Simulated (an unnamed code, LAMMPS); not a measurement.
# Molecular dynamics of glassy 38BaO-62TiO2 (mol %) (110 atoms), part 2 of 3

Wanted: a short trajectory of glassy 38BaO-62TiO2 (mol %) (110 atoms) with its pair distributions.

unnamed code; Kohn-Sham DFT, PBE, PAW (set soft_2), plane waves.

The cell: 16 Ba, 26 Ti and 68 O. The quench rate of 20 K/ps far exceeds what a furnace or splat quench reaches. The starting topology of bonds comes from the classical model. Sampling is at Γ alone, for a cell whose shortest periodic width is 12 Å. Spin–orbit coupling is left out.

So far. Step 3 (Single point at the start): Neighbours are counted within 2.64 Å (O-Ti), 3.33 Å (O-Ba).

### Step 4. Dynamics at 600 K

A Langevin thermostat couples each atom to a heat bath, at the price of damped dynamics. The time step is 1.0 fs.

The input, input.yaml:

```yaml
crystal:
  lattice:
    - [11.89054, 0.0, 0.0]
    - [0.0, 11.89054, 0.0]
    - [0.0, 0.0, 11.89054]
  atoms:
    [... the 110 atom lines of step 3 ...]
kpoints:
  mp_grid: { grid: [1, 1, 1] }
hamiltonian:
  xc: pbe
scf:
  occupations: { method: fixed }
output:
  forces: true
md:
  timestep: 1.0
  n_steps: 120
  ensemble: nvt_langevin
  temperature: 600
  initial_velocities: maxwell_boltzmann
  seed: 4736
```

Started as:

```sh
dft run input.yaml --threads 4 --pin off --max-ram 8192MiB --backend cpu --events-out ev --progress --plain --runs-dir out
```

Numbers of over 12 decimals in the logs are rounded to 6 here.

Output:

```text
Warning: md: disabling space-group detection — thermal motion breaks the input geometry's symmetry, so no spatial operation reduces the k-mesh or symmetrises the density; time reversal is kept, so that k and −k are solved as one point where they differ and the mesh holds both, and exact exchange and, on two spinor components, a DFT+U term hold to it where the run has them: [...]
[...]
Crystal: 110 atoms, lattice volume = 1681.143 Å³
Basis set: ecut = 420 eV, 32795 PW (Γ), exchange–correlation on 160×160×160 points (8 copies of the dense FFT grid, shifted against one another)
Bands: 550, of which v1, the nominal top of the filled ones, is band 440 counted from 1 (439 counted from 0)
Symmetry: 1 space group operations
k-points: 1
[...]
SCF iter   1: F=—  HF=-198924.298043 eV  |F-HF|=—  |Δ(HF+E_count)|=         —  Δρ=3.82e-3  dr2=2.75e-1  ethr=1.77e-3  ⟨swp⟩=6.0  Hψ=1820  notcnv=0  defer=104
[...]
SCF iter  12: F=-198924.277501 eV  HF=-198924.277501 eV  |F-HF|=3.67e-9  |Δ(HF+E_count)|=   1.11e-7  Δρ=1.91e-6  dr2=7.93e-8  ethr=1.14e-11  ⟨swp⟩=4.0  Hψ=1872  notcnv=0
SCF 1 converged in 12 iterations: F = -198924.277501 eV  dr2 = 7.93e-8
[...]
md step     0: t =     0.00 fs  T =   594.5 K  F+E_penalty+E_count = -198924.27750114 eV  E_kin = 8.453604 eV  (12 SCF iters)
[...]
md step     1: t =     1.00 fs  T =   574.9 K  F+E_penalty+E_count = -198924.17539142 eV  E_kin = 8.173660 eV  (10 SCF iters)
[...]
md step     2: t =     2.00 fs  T =   571.1 K  F+E_penalty+E_count = -198924.06538809 eV  E_kin = 8.120072 eV  (10 SCF iters)
md step     3: t =     3.00 fs  T =   561.6 K  F+E_penalty+E_count = -198923.96289523 eV  E_kin = 7.984784 eV  (10 SCF iters)
md step     4: t =     4.00 fs  T =   557.5 K  F+E_penalty+E_count = -198923.87260901 eV  E_kin = 7.927526 eV  (10 SCF iters)
md step     5: t =     5.00 fs  T =   566.4 K  F+E_penalty+E_count = -198923.79567531 eV  E_kin = 8.053029 eV  (7 SCF iters)
md step     6: t =     6.00 fs  T =   548.8 K  F+E_penalty+E_count = -198923.73576426 eV  E_kin = 7.802972 eV  (7 SCF iters)
md step     7: t =     7.00 fs  T =   542.2 K  F+E_penalty+E_count = -198923.70083547 eV  E_kin = 7.709475 eV  (7 SCF iters)
md step     8: t =     8.00 fs  T =   540.4 K  F+E_penalty+E_count = -198923.68947677 eV  E_kin = 7.683742 eV  (7 SCF iters)
md step     9: t =     9.00 fs  T =   544.1 K  F+E_penalty+E_count = -198923.70900906 eV  E_kin = 7.736590 eV  (7 SCF iters)
md step    10: t =    10.00 fs  T =   552.5 K  F+E_penalty+E_count = -198923.76619419 eV  E_kin = 7.855776 eV  (10 SCF iters)
md step    11: t =    11.00 fs  T =   574.8 K  F+E_penalty+E_count = -198923.84995143 eV  E_kin = 8.173087 eV  (7 SCF iters)
md step    12: t =    12.00 fs  T =   593.0 K  F+E_penalty+E_count = -198923.95021395 eV  E_kin = 8.432216 eV  (7 SCF iters)
md step    13: t =    13.00 fs  T =   601.4 K  F+E_penalty+E_count = -198924.04532534 eV  E_kin = 8.550699 eV  (7 SCF iters)
md step    14: t =    14.00 fs  T =   596.8 K  F+E_penalty+E_count = -198924.11444890 eV  E_kin = 8.486335 eV  (7 SCF iters)
md step    15: t =    15.00 fs  T =   585.0 K  F+E_penalty+E_count = -198924.15767770 eV  E_kin = 8.317794 eV  (7 SCF iters)
md step    16: t =    16.00 fs  T =   580.2 K  F+E_penalty+E_count = -198924.17390319 eV  E_kin = 8.249746 eV  (7 SCF iters)
md step    17: t =    17.00 fs  T =   571.7 K  F+E_penalty+E_count = -198924.15962301 eV  E_kin = 8.129173 eV  (7 SCF iters)
md step    18: t =    18.00 fs  T =   568.0 K  F+E_penalty+E_count = -198924.11161521 eV  E_kin = 8.076806 eV  (7 SCF iters)
md step    19: t =    19.00 fs  T =   576.1 K  F+E_penalty+E_count = -198924.03161478 eV  E_kin = 8.191511 eV  (7 SCF iters)
md step    20: t =    20.00 fs  T =   569.3 K  F+E_penalty+E_count = -198923.92173923 eV  E_kin = 8.094268 eV  (10 SCF iters)
md step    21: t =    21.00 fs  T =   569.9 K  F+E_penalty+E_count = -198923.77264116 eV  E_kin = 8.103078 eV  (7 SCF iters)
md step    22: t =    22.00 fs  T =   578.7 K  F+E_penalty+E_count = -198923.58409588 eV  E_kin = 8.228037 eV  (7 SCF iters)
md step    23: t =    23.00 fs  T =   571.9 K  F+E_penalty+E_count = -198923.37251802 eV  E_kin = 8.131300 eV  (7 SCF iters)
[...]
md step   113: t =   113.00 fs  T =   658.4 K  F+E_penalty+E_count = -198923.11983870 eV  E_kin = 9.361729 eV  (7 SCF iters)
md step   114: t =   114.00 fs  T =   643.9 K  F+E_penalty+E_count = -198923.21548218 eV  E_kin = 9.154962 eV  (7 SCF iters)
md step   115: t =   115.00 fs  T =   661.7 K  F+E_penalty+E_count = -198923.31513372 eV  E_kin = 9.408387 eV  (7 SCF iters)
md step   116: t =   116.00 fs  T =   665.0 K  F+E_penalty+E_count = -198923.41211786 eV  E_kin = 9.454886 eV  (8 SCF iters)
md step   117: t =   117.00 fs  T =   663.2 K  F+E_penalty+E_count = -198923.50328776 eV  E_kin = 9.429275 eV  (7 SCF iters)
md step   118: t =   118.00 fs  T =   652.0 K  F+E_penalty+E_count = -198923.57401138 eV  E_kin = 9.270989 eV  (7 SCF iters)
md step   119: t =   119.00 fs  T =   643.4 K  F+E_penalty+E_count = -198923.61950566 eV  E_kin = 9.148042 eV  (7 SCF iters)
[...]
md step   120: t =   120.00 fs  T =   648.5 K  F+E_penalty+E_count = -198923.65014442 eV  E_kin = 9.220594 eV  (11 SCF iters)
SCF converged after 11 iterations
Free energy (F): -198923.650144 eV
[...]
Internal energy: -198923.650144 eV  (E = F + TS)
E sigma→0 (E₀):  -198923.650144 eV
Fermi energy:    7.137257 eV
[...]
--- Forces (eV/Å), atoms counted from 1 ---
  atom   1  Ba    -0.11776212     0.18213569    -0.17271622
  atom   2  Ba     0.38441514    -0.21483664    -0.05764757
  atom   3  Ba     0.38564889     0.27659381     0.17995225
  atom   4  Ba     0.64570172    -0.63514114     0.53149646
  atom   5  Ba    -0.05885333    -0.32292949    -0.39460103
  atom   6  Ba     0.11870322     0.11449470    -0.19009220
  atom   7  Ba     1.15325676     0.34869162    -0.58797238
  atom   8  Ba     0.67708717    -1.52348699     1.03245331
  atom   9  Ba     0.11819984    -1.46569531    -0.02954268
  atom  10  Ba     0.04589543     0.44658626     0.04433381
  atom  11  Ba    -0.11119694     0.13768071    -0.44536135
  atom  12  Ba     0.17998418     0.23166637     0.65561277
  atom  13  Ba    -0.73254782     0.04953477     0.38132705
  atom  14  Ba     0.50622491    -0.25522224     0.09134386
[...]
atom 109  O      0.25458564     0.63855477    -0.83921774
  atom 110  O      0.41540032     2.35825558    -1.33586461
  max |Σ_I F_I| component: 5.79e-5 eV/Å
--- MD trajectory: 120 steps, t = 0.0 → 120.0 fs ---
  final state: T = 648.5 K   F+E_penalty+E_count = -198923.65014442 eV   E_kin = 9.220594 eV
```

Run time: 40 min. Hardware: 4 threads of Arm Neoverse V2, shared host; peak memory 2.8 GiB; 2.6 h of CPU time.

The program notes that it switched symmetry off.

The trajectory, sampled:

| time (fs) | T (K) | potential (meV/atom) |
| --- | --- | --- |
| 0.0 | 595 | 0.0 |
| 8.0 | 540 | 5.3 |
| 16.0 | 580 | 0.9 |
| 24.0 | 556 | 10.2 |
| 32.0 | 501 | 18.7 |
| 40.0 | 544 | 13.9 |
| 48.0 | 574 | 16.2 |
| 56.0 | 549 | 15.8 |
| 64.0 | 641 | 11.4 |
| 72.0 | 606 | 17.6 |
| 80.0 | 696 | 7.2 |
| 88.0 | 670 | 8.8 |
| 96.0 | 679 | 12.0 |
| 104.0 | 681 | 12.6 |
| 112.0 | 637 | 11.3 |
| 120.0 | 648 | 5.7 |

Mean square displacement from the first frame to the last: Ba 0.071 Å², Ti 0.075 Å², O 0.10 Å².

The mean square displacement by time lag:

| time lag (fs) | Ba (Å²) | O (Å²) | Ti (Å²) |
| --- | --- | --- | --- |
| 1.0 | 1.2e-5 | 9.4e-5 | 2.9e-5 |
| 3.0 | 1.1e-4 | 8.3e-4 | 2.6e-4 |
| 5.0 | 3.1e-4 | 0.00226 | 7.2e-4 |
| 8.0 | 7.9e-4 | 0.00558 | 0.00181 |
| 10.0 | 0.00122 | 0.00846 | 0.00278 |
| 13.0 | 0.00203 | 0.0135 | 0.00454 |
| 15.0 | 0.00268 | 0.0173 | 0.00589 |
| 18.0 | 0.00380 | 0.0232 | 0.00811 |
| 20.0 | 0.00464 | 0.0272 | 0.00970 |
| 23.0 | 0.00603 | 0.0332 | 0.0122 |
| 25.0 | 0.00704 | 0.0370 | 0.0138 |
| 28.0 | 0.00867 | 0.0424 | 0.0163 |
| 30.0 | 0.00983 | 0.0458 | 0.0180 |
| 32.0 | 0.0110 | 0.0490 | 0.0196 |
| 35.0 | 0.0129 | 0.0534 | 0.0220 |
| 37.0 | 0.0143 | 0.0561 | 0.0235 |
| 40.0 | 0.0163 | 0.0598 | 0.0258 |
| 42.0 | 0.0177 | 0.0622 | 0.0273 |
| 45.0 | 0.0199 | 0.0654 | 0.0294 |
| 47.0 | 0.0214 | 0.0675 | 0.0308 |
| 50.0 | 0.0237 | 0.0704 | 0.0329 |
| 52.0 | 0.0253 | 0.0723 | 0.0342 |
| 55.0 | 0.0276 | 0.0749 | 0.0362 |
| 57.0 | 0.0293 | 0.0765 | 0.0376 |
| 60.0 | 0.0317 | 0.0787 | 0.0395 |

Over the second half of 120 fs the temperature averages 656 K with swings of 31 K r.m.s. From first frame to last O has the largest mean square displacement, 0.10 Å² at the end; the farthest move is 0.81 Å. The count of bonds goes from 282 in the first frame to 283 in the last, by one set of cutoffs: 6 pairs passed out of them and 7 came within. The run spans 0.12 ps, too short for its means to be equilibrium values.

### Step 5. Structure statistics late in the run

The g(r) is a mean over the second half; what follows it is taken at the last frame.

Bonds before and after, by the cutoffs listed below:

| pair | bonds before | bonds after | mean before (Å) | mean after (Å) | spread before (Å) | spread after (Å) |
| --- | --- | --- | --- | --- | --- | --- |
| O-Ti | 135 | 135 | 1.959 | 1.989 | 0.250 | 0.243 |
| O-Ba | 147 | 148 | 2.993 | 2.954 | 0.265 | 0.313 |

Density 4.47 g/cm³, 15.28 Å³ an atom.

Mean of 14 frames. Pair distribution functions g(r), in bins of 0.2 Å:

| r (Å) | total | O-O | O-Ti | O-Ba | Ti-Ti | Ti-Ba | Ba-Ba |
| --- | --- | --- | --- | --- | --- | --- | --- |
| 1.60 | 0.06 | 0.00 | 0.21 | 0.00 | 0.00 | 0.00 | 0.00 |
| 1.80 | 2.00 | 0.00 | 6.87 | 0.00 | 0.00 | 0.00 | 0.00 |
| 2.00 | 1.28 | 0.00 | 4.37 | 0.00 | 0.00 | 0.00 | 0.00 |
| 2.20 | 0.28 | 0.00 | 0.96 | 0.00 | 0.00 | 0.00 | 0.00 |
| 2.40 | 0.29 | 0.11 | 0.53 | 0.50 | 0.00 | 0.00 | 0.00 |
| 2.60 | 1.11 | 1.38 | 0.25 | 2.83 | 0.00 | 0.00 | 0.00 |
| 2.80 | 1.71 | 2.96 | 0.15 | 2.90 | 0.21 | 0.00 | 0.00 |
| 3.00 | 1.42 | 2.44 | 0.09 | 2.36 | 0.80 | 0.00 | 0.00 |
| 3.20 | 0.93 | 1.37 | 0.25 | 1.05 | 1.55 | 0.84 | 0.00 |
| 3.40 | 0.85 | 0.65 | 0.65 | 0.62 | 2.63 | 2.13 | 0.37 |
| 3.60 | 0.91 | 0.73 | 0.54 | 0.50 | 2.06 | 3.35 | 1.54 |
| 3.80 | 0.99 | 0.82 | 1.07 | 0.46 | 1.60 | 2.33 | 1.53 |
| 4.00 | 1.02 | 0.74 | 1.32 | 0.54 | 1.13 | 2.38 | 1.25 |
| 4.20 | 1.07 | 0.77 | 1.58 | 0.61 | 0.71 | 1.62 | 2.32 |
| 4.40 | 0.91 | 0.54 | 1.40 | 0.80 | 0.79 | 1.11 | 1.25 |
| 4.60 | 0.98 | 0.74 | 1.36 | 1.08 | 0.69 | 0.51 | 1.56 |
| 4.80 | 0.98 | 0.88 | 1.13 | 1.25 | 0.70 | 0.56 | 0.40 |
| 5.00 | 0.97 | 1.08 | 0.81 | 1.34 | 0.60 | 0.40 | 0.98 |
| 5.20 | 1.06 | 1.31 | 0.76 | 1.35 | 0.71 | 0.30 | 1.51 |
| 5.40 | 1.08 | 1.37 | 0.79 | 1.38 | 0.50 | 0.37 | 1.04 |
| 5.60 | 0.98 | 1.25 | 0.83 | 0.92 | 0.87 | 0.47 | 0.49 |
| 5.80 | 0.99 | 1.12 | 1.06 | 0.82 | 1.23 | 0.29 | 0.98 |

Bonds by pair of elements; cutoffs follow the first minimum of g(r), held within bounds set by covalent radii, and pairs that aren't listed don't count as bonded:

| pair A-B | cutoff (Å) | bonds | mean length (Å) | spread (Å) | shortest (Å) | B about A | A about B |
| --- | --- | --- | --- | --- | --- | --- | --- |
| O-Ti | 2.98 | 135 | 1.99 | 0.243 | 1.68 | 1.99 | 5.19 |
| O-Ba | 3.74 | 148 | 2.95 | 0.313 | 2.39 | 2.18 | 9.25 |

How many atoms have how many bonded neighbours:

| element | mean | 3 | 4 | 5 | 6 | 7 | 8 | 9 | 10 | 11 |
| --- | --- | --- | --- | --- | --- | --- | --- | --- | --- | --- |
| Ba | 9.25 | 0 | 0 | 0 | 0 | 1 | 3 | 6 | 3 | 3 |
| O | 4.16 | 15 | 29 | 22 | 2 | 0 | 0 | 0 | 0 | 0 |
| Ti | 5.19 | 0 | 6 | 9 | 11 | 0 | 0 | 0 | 0 | 0 |

Bond angles, per cent of each kind in bins of 5°:

| angle (°) | O-Ti-O | Ba-O-Ti | Ba-O-Ba | Ti-O-Ti |
| --- | --- | --- | --- | --- |
| 60–65 | 1.0 | 0.0 | 0.0 | 0.0 |
| 65–70 | 3.8 | 0.4 | 2.4 | 0.0 |
| 70–75 | 3.1 | 2.3 | 4.8 | 0.0 |
| 75–80 | 3.4 | 5.3 | 5.6 | 1.2 |
| 80–85 | 8.9 | 9.2 | 10.3 | 6.2 |
| 85–90 | 9.6 | 11.5 | 7.9 | 4.9 |
| 90–95 | 13.1 | 12.6 | 11.1 | 3.7 |
| 95–100 | 11.3 | 11.8 | 7.1 | 7.4 |
| 100–105 | 9.3 | 9.2 | 7.9 | 2.5 |
| 105–110 | 6.2 | 8.4 | 4.0 | 4.9 |
| 110–115 | 6.2 | 6.5 | 6.3 | 1.2 |
| 115–120 | 5.8 | 4.6 | 3.2 | 9.9 |
| 120–125 | 1.4 | 3.8 | 7.1 | 9.9 |
| 125–130 | 1.0 | 3.0 | 2.4 | 4.9 |
| 130–135 | 0.3 | 0.4 | 3.2 | 7.4 |
| 135–140 | 0.7 | 2.7 | 1.6 | 11.1 |
| 140–145 | 1.0 | 1.9 | 0.0 | 4.9 |
| 145–150 | 1.0 | 1.5 | 1.6 | 4.9 |
| 150–155 | 1.7 | 1.1 | 4.0 | 4.9 |
| 155–160 | 1.7 | 0.8 | 1.6 | 2.5 |
| 160–165 | 3.8 | 1.5 | 3.2 | 4.9 |
| 165–170 | 2.1 | 1.1 | 3.2 | 2.5 |
| 170–175 | 2.8 | 0.0 | 0.8 | 0.0 |
| 175–180 | 0.7 | 0.4 | 0.8 | 0.0 |

Bond angles (no mean is given where the spread exceeds 20°):

| angle | count | mean (°) | spread (°) |
| --- | --- | --- | --- |
| O-Ti-O | 291 | - | - |
| Ba-O-Ti | 262 | - | - |
| Ba-O-Ba | 126 | - | - |
| Ti-O-Ti | 81 | - | - |

Bond length by coordination (bonds to H left out):

| element | coordination | atoms | mean bond length (Å) |
| --- | --- | --- | --- |
| Ba | 7 | 1 | 2.89 |
| Ba | 8 | 3 | 2.87 |
| Ba | 9 | 6 | 2.93 |
| Ba | 10 | 3 | 2.95 |
| Ba | 11 | 3 | 3.07 |
| O | 3 | 15 | 2.21 |
| O | 4 | 29 | 2.43 |
| O | 5 | 22 | 2.64 |
| O | 6 | 2 | 2.79 |
| Ti | 4 | 6 | 1.84 |
| Ti | 5 | 9 | 1.96 |
| Ti | 6 | 11 | 2.06 |

Rings of the network by King's shortest-path rule, up to 12 atoms, one path for each pair of neighbours; H, halogens, alkali and alkaline-earth atoms are left out, and the last column divides by all other atoms, bonded or not:

| ring size (atoms) | rings | per network atom |
| --- | --- | --- |
| 4 | 18 | 0.191 |
| 6 | 23 | 0.245 |
| 8 | 31 | 0.33 |
| 10 | 26 | 0.277 |
| 12 | 18 | 0.191 |

With the cutoffs above, 38 % of Ba atoms have 9, 43 % of O atoms have 4 and 42 % of Ti atoms have 6 bonded neighbours. Rings of 8 atoms are the most common (27 % of those counted); sizes run from 4 to 12, where the search stops.

(Part 2 of 3 ends here.)

[Logs are printed without paths, hosts, clocks, repeated set-up lines and the standing remarks that a program may print on its own settings, such as how far it seeks lower states.]

[Hosts, paths, dates, database ids (printed as entryN), source tags and the programs' standing remarks are cut or masked in the printed files.]
